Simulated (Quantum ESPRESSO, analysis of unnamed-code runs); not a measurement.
**C (Fd-3m):N_C, the line between charges +1/0 (Quantum ESPRESSO)**

How strongly does a change of charge (+1/0) at N_C couple to the lattice of C (Fd-3m)? Model: a cell of 32 host atoms with 1 C taken out and 1 N put in.

Method: Quantum ESPRESSO plane-wave DFT, LDA, GBRV 1.5 LDA potentials; two charge states of a defect supercell and the line between their minima, in Quantum ESPRESSO 7.5.

## (1) The starting structure

The cell holds 32 atoms: 31 C and 1 N. Its edges and angles: a = 6.118 Å, b = 6.118 Å, c = 6.118 Å, α = 109.5°, β = 109.5°, γ = 109.5°. It derives from C. Nearest the centre at fractional (0.250, 0.250, 0.250): N22 at 0.02 Å, C7 at 1.51 Å, C6 at 1.53 Å, C1 at 1.53 Å, C10 at 1.53 Å, C23 at 2.47 Å, C18 at 2.48 Å, C17 at 2.48 Å. The cell carries charge +1.

The host's cell was relaxed beforehand at this level; the supercell's shortest repeat is 6.1 Å, and it is sampled at the zone centre.

## (2) Relaxation at charge +1

Each charge is relaxed from slightly displaced atoms, without symmetry and at a held total moment; a net charge is offset by a uniform background.

pw.in

```
&CONTROL
  calculation = 'relax'
  prefix = 'pwscf'
  outdir = './tmp'
  pseudo_dir = './pseudo'
  tprnfor = .true.
  disk_io = 'low'
  nstep = 90
  forc_conv_thr = 0.00047
  etot_conv_thr = 0.0001
/
&SYSTEM
  ibrav = 0
  nat = 32
  ntyp = 2
  ecutwfc = 45
  ecutrho = 360
  nbnd = 72
  occupations = 'smearing'
  smearing = 'fd'
  degauss = 0.00073499
  tot_charge = 1
  nosym = .true.
/
&ELECTRONS
  conv_thr = 3d-08
  electron_maxstep = 100
  mixing_beta = 0.5
/
&IONS
  ion_dynamics = 'bfgs'
/
ATOMIC_SPECIES
C     12.0110 c_lda_v1.2.uspp.F.UPF
N     14.0070 n_lda_v1.2.uspp.F.UPF
CELL_PARAMETERS angstrom
  -3.5320762586    3.5320762586    3.5320762586
   3.5320762586   -3.5320762586    3.5320762586
   3.5320762586    3.5320762586   -3.5320762586
ATOMIC_POSITIONS crystal
C      0.0000522519   -0.0005794914    0.0006369675
C     -0.0030711058    0.2460032607    0.7471434734
C      0.0018006592    0.4990825589    0.5029735177
C      0.0017979419    0.7494402983    0.2497226146
C      0.2479621337    0.0001617231    0.7482480833
C      0.2461739990    0.2505047048    0.4986221036
C      0.2433510649    0.4920522148    0.2432247489
C      0.2478847099    0.7500768101   -0.0031904838
C      0.4942589915   -0.0050112351    0.4999359162
C      0.5001376132    0.2490967411    0.2487531544
C      0.4969077557    0.4946731299   -0.0042635455
C      0.5005379922    0.7465678008    0.7505352264
C      0.7506386954   -0.0013082719    0.2518088543
C      0.7503699933    0.2498982464   -0.0000026284
C      0.7530469975    0.5002840417    0.7475603961
C      0.7520782466    0.7469682337    0.4985396083
C      0.0058662584    0.0002564837    0.7528855821
C      0.0013827684    0.2486779745    0.4976116611
C      0.0013088469    0.4994578979    0.2510492302
C      0.0016198553    0.7499821323    0.0044713859
C      0.2492864555    0.0007015853    0.4994475580
N      0.2483533108    0.2470625128    0.2462490275
C      0.2496213860    0.4990980576    0.0043401934
C      0.2471429346    0.7440819607    0.7496862916
C      0.5024625630    0.0016856483    0.2488099278
C      0.4985225631    0.2506812452    0.0007690742
C      0.5023261908    0.4985598690    0.7527037935
C      0.5004922430    0.7490987224    0.5001038525
C      0.7476099286   -0.0004433774   -0.0027845195
C      0.7538629183    0.2504448671    0.7515342532
C      0.7506975603    0.4992270556    0.5013679718
C      0.7512272869    0.7534728342    0.2522226165
K_POINTS gamma
```

Run with:

```console
OMP_NUM_THREADS=1 mpirun -n 4 pw.x -in pw.in > pw.out
```

Log:

```text
[shortened: banners, details of potentials and solvers, and blank lines are left out]
     gamma-point specific algorithms are used
     bravais-lattice index     =            0
     lattice parameter (alat)  =      11.5608  a.u.
     unit-cell volume          =    1189.4517 (a.u.)^3
     number of atoms/cell      =           32
     number of atomic types    =            2
     number of electrons       =       128.00
     number of Kohn-Sham states=           72
     kinetic-energy cutoff     =      45.0000  Ry
     charge density cutoff     =     360.0000  Ry
     scf convergence threshold =      3.0E-08
     mixing beta               =       0.5000
     number of iterations used =            8  plain     mixing
     energy convergence thresh.=      1.0E-04
     force convergence thresh. =      4.7E-04
     Exchange-correlation= SLA  PZ   NOGX NOGC
                           (   1   1   0   0   0   0   0)
     nstep                     =           90
     crystal axes: (cart. coord. in units of alat)
               a(1) = (  -0.577350   0.577350   0.577350 )
               a(2) = (   0.577350  -0.577350   0.577350 )
               a(3) = (   0.577350   0.577350  -0.577350 )
     PseudoPot. # 1 for C  read from file:
     c_lda_v1.2.uspp.F.UPF
     Pseudo is Ultrasoft + core correction, Zval =  4.0
     PseudoPot. # 2 for N  read from file:
     n_lda_v1.2.uspp.F.UPF
     Pseudo is Ultrasoft + core correction, Zval =  5.0
     atomic species   valence    mass     pseudopotential
     C                 4.00    12.01100     C ( 1.00)
     N                 5.00    14.00700     N ( 1.00)
     No symmetry found
     site n.     atom                  positions (alat units)
         1        C      tau(   1) = (   0.0000030   0.0007325  -0.0006722  )
         2        C      tau(   2) = (   0.5751666   0.2875603  -0.2911065  )
         3        C      tau(   3) = (   0.5774977   0.0032861  -0.0012068  )
         4        C      tau(   4) = (   0.5758289  -0.2874741   0.2895502  )
[...]
number of k points=     1  Fermi-Dirac smearing, width (Ry)=  0.0007
                       cart. coord. in units 2pi/alat
        k(    1) = (   0.0000000   0.0000000   0.0000000), wk =   2.0000000
     Dense  grid:    68553 G-vectors     FFT dimensions: (  72,  72,  72)
     Smooth grid:    24327 G-vectors     FFT dimensions: (  50,  50,  50)
     starting charge     128.9989, renormalised to     128.0000
     Self-consistent Calculation
     iteration #  1     ecut=    45.00 Ry     beta= 0.50
     total energy              =    -378.09976696 Ry
     estimated scf accuracy    <       2.39814018 Ry
     iteration #  2     ecut=    45.00 Ry     beta= 0.50
     total energy              =    -378.09452593 Ry
     estimated scf accuracy    <       0.33765597 Ry
     iteration #  3     ecut=    45.00 Ry     beta= 0.50
     total energy              =    -378.12519746 Ry
     estimated scf accuracy    <       0.02535597 Ry
[...]
estimated scf accuracy    <       0.00013237 Ry
     iteration #  6     ecut=    45.00 Ry     beta= 0.50
     total energy              =    -378.12989894 Ry
     estimated scf accuracy    <       0.00000306 Ry
     iteration #  7     ecut=    45.00 Ry     beta= 0.50
     total energy              =    -378.12990053 Ry
     estimated scf accuracy    <       0.00000016 Ry
     iteration #  8     ecut=    45.00 Ry     beta= 0.50
     End of self-consistent calculation
          k = 0.0000 0.0000 0.0000 (  3026 PWs)   bands (ev):
    -8.7761  -6.2611  -3.8269  -3.7780  -3.7061  -3.4647  -3.4196  -3.3715
    -3.3367  -3.2645  -3.2309  -3.2079  -3.1660   0.1464   0.6819   0.7276
     0.7491   0.8965   0.9203   3.8526   3.9743   4.0047   4.0291   4.8479
     4.8678   4.9300   4.9618   5.0450   5.0987   5.1312   5.1943   5.4916
[...]
the Fermi energy is    15.6638 ev
!    total energy              =    -378.12990059 Ry
     estimated scf accuracy    <       0.00000002 Ry
     smearing contrib. (-TS)   =       0.00000000 Ry
     internal energy E=F+TS    =    -378.12990059 Ry
     The total energy is F=E-TS. E is the sum of the following terms:
     one-electron contribution =     128.23941006 Ry
     hartree contribution      =      32.40199049 Ry
     xc contribution           =    -119.00571818 Ry
     ewald contribution        =    -419.76558295 Ry
     convergence has been achieved in   8 iterations
     Forces acting on atoms (cartesian axes, Ry/au):
     atom    1 type  1   force =    -0.02137881   -0.00986915   -0.01498044
     atom    2 type  1   force =     0.00253670    0.03905439    0.02597440
     atom    3 type  1   force =    -0.02548672   -0.03137271   -0.00154741
     atom    4 type  1   force =     0.02216161   -0.00039374   -0.01434089
[...]
Total force =     0.281134     Total SCF correction =     0.000189
     BFGS Geometry Optimization
     Energy error            =      7.9E-02 Ry
     Gradient error          =      7.2E-02 Ry/Bohr
     number of scf cycles    =   1
     number of bfgs steps    =   0
     energy             new  =    -378.1299005888 Ry
     new trust radius        =       0.0841918390 bohr
     new conv_thr            =       0.0000000300 Ry
[...]
Self-consistent Calculation
[...]
k = 0.0000 0.0000 0.0000 (  3026 PWs)   bands (ev):
[...]
the Fermi energy is    15.6684 ev
!    total energy              =    -378.15972919 Ry
[...]
convergence has been achieved in   6 iterations
     Forces acting on atoms (cartesian axes, Ry/au):
[...]
Total force =     0.026796     Total SCF correction =     0.000142
[...]
number of scf cycles    =   3
     number of bfgs steps    =   2
     energy             old  =    -378.1533635540 Ry
     energy             new  =    -378.1597291949 Ry
     CASE: energy            _new < energy            _old
     new trust radius        =       0.0093026796 bohr
[...]
ATOMIC_POSITIONS (crystal)
[...]
Self-consistent Calculation
[...]
k = 0.0000 0.0000 0.0000 (  3026 PWs)   bands (ev):
[...]
the Fermi energy is    15.6569 ev
!    total energy              =    -378.16009684 Ry
[...]
convergence has been achieved in   6 iterations
     Forces acting on atoms (cartesian axes, Ry/au):
[...]
Total force =     0.013586     Total SCF correction =     0.000078
[...]
number of scf cycles    =   4
     number of bfgs steps    =   3
     energy             old  =    -378.1597291949 Ry
     energy             new  =    -378.1600968448 Ry
     CASE: energy            _new < energy            _old
     new trust radius        =       0.0042537079 bohr
[...]
ATOMIC_POSITIONS (crystal)
[...]
Self-consistent Calculation
[...]
k = 0.0000 0.0000 0.0000 (  3026 PWs)   bands (ev):
[...]
the Fermi energy is    15.6584 ev
!    total energy              =    -378.16020217 Ry
[...]
convergence has been achieved in   6 iterations
     Forces acting on atoms (cartesian axes, Ry/au):
[...]
Total force =     0.004407     Total SCF correction =     0.000040
[...]
number of scf cycles    =   5
     number of bfgs steps    =   4
     energy             old  =    -378.1600968448 Ry
     energy             new  =    -378.1602021706 Ry
     CASE: energy            _new < energy            _old
     new trust radius        =       0.0019440384 bohr
[...]
ATOMIC_POSITIONS (crystal)
[...]
Self-consistent Calculation
[...]
k = 0.0000 0.0000 0.0000 (  3026 PWs)   bands (ev):
[...]
the Fermi energy is    15.6573 ev
!    total energy              =    -378.16021736 Ry
[...]
convergence has been achieved in   6 iterations
     Forces acting on atoms (cartesian axes, Ry/au):
[...]
Total force =     0.002041     Total SCF correction =     0.000007
[...]
number of scf cycles    =   6
     number of bfgs steps    =   5
     energy             old  =    -378.1602021706 Ry
     energy             new  =    -378.1602173593 Ry
     CASE: energy            _new < energy            _old
     new trust radius        =       0.0008452713 bohr
[...]
ATOMIC_POSITIONS (crystal)
[...]
Self-consistent Calculation
     iteration #  1     ecut=    45.00 Ry     beta= 0.50
     total energy              =    -378.16022045 Ry
     estimated scf accuracy    <       0.00000083 Ry
     iteration #  2     ecut=    45.00 Ry     beta= 0.50
     total energy              =    -378.16022046 Ry
     estimated scf accuracy    <       0.00000013 Ry
     iteration #  3     ecut=    45.00 Ry     beta= 0.50
     total energy              =    -378.16022048 Ry
     estimated scf accuracy    <       0.00000002 Ry
     iteration #  4     ecut=    45.00 Ry     beta= 0.50
     total energy              =    -378.16022053 Ry
     estimated scf accuracy    <          1.0E-09 Ry
     iteration #  5     ecut=    45.00 Ry     beta= 0.50
     End of self-consistent calculation
          k = 0.0000 0.0000 0.0000 (  3026 PWs)   bands (ev):
    -8.6701  -6.1471  -3.7172  -3.7171  -3.7169  -3.4154  -3.4153  -3.4150
    -3.3024  -3.3022  -3.3017  -3.2409  -3.2407   0.1720   0.7462   0.7462
     0.7463   0.8908   0.8908   3.9265   4.1146   4.1148   4.1155   4.9736
     4.9740   4.9743   4.9829   4.9830   4.9833   5.0949   5.0953   5.5665
[...]
the Fermi energy is    15.6574 ev
!    total energy              =    -378.16022053 Ry
     estimated scf accuracy    <          1.7E-10 Ry
     smearing contrib. (-TS)   =       0.00000000 Ry
     internal energy E=F+TS    =    -378.16022053 Ry
     The total energy is F=E-TS. E is the sum of the following terms:
     one-electron contribution =     128.52391198 Ry
     hartree contribution      =      32.27900975 Ry
     xc contribution           =    -118.99940672 Ry
     ewald contribution        =    -419.96373554 Ry
     convergence has been achieved in   5 iterations
     Forces acting on atoms (cartesian axes, Ry/au):
     atom    1 type  1   force =     0.00007293    0.00002372    0.00002819
     atom    2 type  1   force =     0.00020302   -0.00007373   -0.00011718
     atom    3 type  1   force =     0.00006967    0.00006971   -0.00011552
     atom    4 type  1   force =    -0.00011929    0.00017828    0.00014818
[...]
Total force =     0.001012     Total SCF correction =     0.000021
     Energy error            =      3.2E-06 Ry
     Gradient error          =      2.8E-04 Ry/Bohr
     bfgs converged in   7 scf cycles and   6 bfgs steps
     (criteria: energy <  1.0E-04 Ry, force <  4.7E-04 Ry/Bohr)
     End of BFGS Geometry Optimization
     Final energy             =    -378.1602205267 Ry
Begin final coordinates
ATOMIC_POSITIONS (crystal)
C               -0.0012711866       -0.0023886718       -0.0014310461
C                0.0001602451        0.2487259786        0.7495843879
C               -0.0004721534        0.4984969279        0.4994444937
C                0.0000980975        0.7486603083        0.2497173849
[...]
End final coordinates
   JOB DONE.
```

Run time: 11 s. Hardware: 4 MPI ranks of Arm Neoverse V1, shared host; peak memory 0.34 GiB.

Relaxation path:

```csv
step,energy less that of the first step (eV)
0,0.0000
1,-0.3192
2,-0.4058
3,-0.4108
4,-0.4123
5,-0.4125
6,-0.4125
```

The atoms that moved most (Å):

```csv
atom,dx,dy,dz,length
C7,0.028,0.018,0.028,0.043
C9,-0.009,0.005,0.033,0.034
C23,-0.026,-0.012,0.014,0.031
C25,0.004,0.002,-0.030,0.030
C6,-0.012,0.027,-0.001,0.030
C24,0.007,-0.007,0.026,0.028
C15,0.015,0.001,-0.023,0.027
C17,0.007,-0.025,-0.008,0.027
```

Final coordinates:

```xyz
32
Lattice="-3.5321 3.5321 3.5321 3.5321 -3.5321 3.5321 3.5321 3.5321 -3.5321" Properties=species:S:1:pos:R:3 pbc="T T T"
C    -0.0090   -0.0011   -0.0079
C     3.5255    1.7696   -1.7685
C     3.5265    0.0017   -0.0050
C     3.5260   -1.7620    1.7627
C     1.7618    3.5339   -1.7687
C     1.7648    1.7732   -0.0079
C     1.7651   -0.0013    1.7662
C     1.7617   -1.7618    3.5268
C    -0.0064    3.5345   -0.0051
C    -0.0088    1.7730    1.7661
C    -0.0062    0.0014    3.5277
C     3.5264    1.7702    1.7636
C    -1.7696    3.5335    1.7629
C    -1.7696    1.7696    3.5269
C     1.7623    3.5345    1.7634
C     1.7623    1.7701    3.5274
C     2.6463    2.6543   -2.6461
C     2.6416    0.8791   -0.8844
C     2.6419   -0.8779    0.8722
C     2.6465   -2.6392    2.6474
C     0.8710    2.6499   -0.8847
N     0.8781    0.8860    0.8791
C     0.8710   -0.8779    2.6429
C     4.4103    0.8861    0.8792
C    -0.8855    2.6495    0.8722
C    -0.8855    0.8790    2.6429
C     2.6416    2.6496    0.8862
C     2.6416    0.8928    2.6428
C    -2.6470    2.6544    2.6476
C     0.8779    4.4181    0.8792
C     0.8850    2.6498    2.6428
C     0.8782    0.8857    4.4112
```

Levels next to the filling edge at the end (bands from 1, the run's own zero):

```csv
spin,band,energy (eV),filled by count
both,60,10.789,yes
both,61,10.790,yes
both,62,13.578,yes
both,63,13.578,yes
both,64,13.579,yes
both,65,17.339,no
both,66,18.333,no
both,67,18.334,no
both,68,18.334,no
both,69,18.509,no
```

First to last step the energy falls by 0.413 eV; the largest move, 0.043 Å, is that of C7.

[end of part 1 of 2]

[Logs are printed without paths, hosts, clocks, repeated set-up lines and the standing remarks that a program may print on its own settings, such as how far it seeks lower states.]

[Hosts, paths, dates, database ids (printed as entryN), source tags and the programs' standing remarks are cut or masked in the printed files.]
